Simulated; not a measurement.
# Simulated STM of Au(311), part 2 of 2

Wanted: filled- and empty-state images of Au(311).

Plane-wave DFT, PBE, built-in PAW (the session's first sound run).

So far, work function, upper face (eV): step 2 (relaxation) 4.99.

### 3. Band densities for the images (continued)

Band density in the ca plane at fractional y = 0.182, with atoms of Au within 0.2 Å of it.

Ten steps, logarithmic in the rise over the least value, from '0' (0.00 × 1e-2 Å⁻³) to '9' (9.68 × 1e-2 Å⁻³), each cell a mean:
```
01123456888644556654455665444444432110000000
01123445676544577765444554444455543210000000
01123345555445688875444444454555543210000000
01123345555445688875444444454555543210000000
01123445676544577765444554444455543210000000
01123456888644556654455665444444432110000000
01123456899633445444456776444444432110000000
01123456899633445444456776444444432110000000
```
Columns run along c (16.0 Å, from fractional 0.25 to 0.87 of the cell), rows up along a (2.9 Å). Atoms in or near the plane, at fractional coordinates: Au at (0.38, 0.09).

Band density in the ca plane at fractional y = 0.182, with atoms of Au within 0.2 Å of it.

Ten steps, logarithmic in the rise over the least value, from '0' (0.00 Å⁻³) to '9' (0.60 Å⁻³), each cell a mean:
```
00011246898632345543234554322233221000000000
00011234676423567764223333232233321100000000
00011123343323688874222222333344432100000000
00011123343223688874222222333344432100000000
00011234676423567764223333332333321100000000
00011246898632345543234554322233221000000000
00011246899732223322245776322222211000000000
00011246899732223322245776322222211000000000
```
Columns run along c (16.0 Å, from fractional 0.25 to 0.87 of the cell), rows up along a (2.9 Å). Atoms in or near the plane, at fractional coordinates: Au at (0.38, 0.09).

By hand: a state at energy E under a flat barrier decays with κ = 0.512 √(barrier in eV) Å⁻¹. For the window at +0.3 V the mean barrier is 5.01 − (+0.15) = 4.86 eV, so κ = 1.13 Å⁻¹ for states at the zone centre; the fit gives 1.18 Å⁻¹. It is larger, as for states with momentum along the surface, which decay faster.

Over the biases and setpoints the corrugation runs from 0.28 to 0.73 Å.

### 4. The same run with other settings

A run with a changed input: it repeats the earlier run that gave the images with kpoints.mp_grid.grid from [22, 12, 1] to [6, 3, 1]; its output block differs too.

input.yaml reads:

```yaml
crystal:
  lattice:
    - [2.88499567, -1.5e-09, 0.0]
    - [-1.4424978325, 4.7842240808, 0.0]
    - [0.0, 0.0, 25.6111640011]
  atoms:
    - { symbol: Au, position: [0.81818182, 0.63636364, 0.3318865163] }
    - { symbol: Au, position: [0.09090909, 0.18181818, 0.3799189402] }
    - { symbol: Au, position: [0.3649942345, 0.7319530672, 0.43071471] }
    - { symbol: Au, position: [0.6349783529, 0.2719476705, 0.4820146253] }
    - { symbol: Au, position: [0.9037976347, 0.8089101665, 0.5318309423] }
    - { symbol: Au, position: [0.1734290693, 0.3487920279, 0.5817850625] }
    - { symbol: Au, position: [0.4525769976, 0.9078884943, 0.6366577085] }
    - { symbol: Au, position: [0.7238676442, 0.4523976788, 0.6785344672] }
kpoints:
  mp_grid: { grid: [6, 3, 1] }
hamiltonian:
  xc: pbe
scf:
  occupations: { method: fermi_dirac, width: 0.05 }
  convergence: { dr2_threshold: 1.0e-09 }
  n_extra_bands: 18
efield:
  axis: 3
  dipole_correction: true
  ramp_position: 0.97
  ramp_width: 0.06
output:
  band_densities: [{ e_range: [-1.0, 0] }, { e_range: [0, 1.0] }]
  write_potential: true
  write_density: true
  volumetric_format: npy
```

Launch:

```
$ dft run input.yaml --threads 4 --pin off --max-ram 6144MiB --backend cpu --events-out ev --progress --plain --runs-dir out
```

The job ended after 15 s (4 threads of Arm Neoverse V1, shared host; peak memory 1 GiB).

| quantity | this run | earlier run | difference |
| --- | --- | --- | --- |
| work function, upper face (eV) | 4.889 | 5.007 | -0.12 |
| dipole along the normal (e·Å) | -9.72e-4 | 1.52e-4 | -0.0011 |
| decay constant at -1 V (Å⁻¹) | 1.198 | 1.290 | -0.092 |
| corrugation at -1 V, setpoint from 3 Å (Å) | 0.6048 | 0.5782 | 0.027 |
| decay constant at +1 V (Å⁻¹) | 1.117 | 1.112 | 0.0042 |
| corrugation at +1 V, setpoint from 3 Å (Å) | 0.6557 | 0.6241 | 0.032 |

What moves beyond 0.01 in its unit (for the dipole 0.5 % and 5e-5 e·Å, for corrugations under 0.1 Å a tenth of their size): dipole along the normal (-0.00112 e·Å), work function, upper face (-0.118 eV), decay constant at -1 V (-0.0925 Å⁻¹), corrugation at +1 V, setpoint from 3 Å (+0.0316 Å) and corrugation at -1 V, setpoint from 3 Å (+0.0266 Å).

The change shows in the results, which are not taken further.

### 5. Varying the input

An input spoilt on purpose, to show how the run answers: it repeats the earlier run that gave the images with efield.axis from 3 to 0, and scf.max_iter set to 60; its output block differs too.

input.yaml, as its differences from that of step 4:

```diff
@@ -15,3 +15,3 @@
 kpoints:
-  mp_grid: { grid: [6, 3, 1] }
+  mp_grid: { grid: [22, 12, 1] }
 hamiltonian:
@@ -22,4 +22,5 @@
   n_extra_bands: 18
+  max_iter: 60
 efield:
-  axis: 3
+  axis: 0
   dipole_correction: true
```

Elapsed: 0.03 s, on 4 threads; peak memory 0.031 GiB.

The program refused the input before any cycle.

The program's message: “Error: invalid value for `efield.axis`: must be in [1, 3]; got 0”

The fault put into the input: an axis of 0, outside the range 1 to 3.

### 6. Results

* work function: 5.01 eV
* filled states, sample bias -0.3 V, setpoint the mean density at 3 Å: corrugation 0.62 Å, highest over Au
* filled states, sample bias -0.3 V, setpoint the mean density at 4.5 Å: corrugation 0.37 Å, highest over Au
* filled states, sample bias -1 V, setpoint the mean density at 3 Å: corrugation 0.58 Å, highest over Au
* filled states, sample bias -1 V, setpoint the mean density at 4.5 Å: corrugation 0.31 Å, highest over Au
* filled states, sample bias -2 V, setpoint the mean density at 3 Å: corrugation 0.61 Å, highest over Au
* filled states, sample bias -2 V, setpoint the mean density at 4.5 Å: corrugation 0.31 Å, highest over Au
* empty states, sample bias +0.3 V, setpoint the mean density at 3 Å: corrugation 0.63 Å, highest over Au
* empty states, sample bias +0.3 V, setpoint the mean density at 4.5 Å: corrugation 0.30 Å, highest over Au
* empty states, sample bias +1 V, setpoint the mean density at 3 Å: corrugation 0.62 Å, highest over Au
* empty states, sample bias +1 V, setpoint the mean density at 4.5 Å: corrugation 0.28 Å, highest over Au
* empty states, sample bias +2 V, setpoint the mean density at 3 Å: corrugation 0.73 Å, highest over Au
* empty states, sample bias +2 V, setpoint the mean density at 4.5 Å: corrugation 0.38 Å, highest over Au

In words: The bright spots lie over Au in the filled states and over Au in the empty states, with corrugations from 0.28 to 0.73 Å. Between 3 and 5 Å the density falls as exp(−2κz) with κ from 1.09 to 1.32 Å⁻¹, so the current drops by a factor of 8.9 to 14 per ångström. On this stepped face the corrugation is mostly the profile of the step. The Tersoff-Hamann model takes an s-wave tip and leaves out forces between tip and sample. The in-plane cell was held at the value typed in, not relaxed. Spin-orbit coupling is left out, which matters for the bands of elements this heavy.

[Logs are printed without paths, hosts, clocks, repeated set-up lines and the standing remarks that a program may print on its own settings, such as how far it seeks lower states.]

[Hosts, paths, dates, database ids (printed as entryN), source tags and the programs' standing remarks are cut or masked in the printed files.]
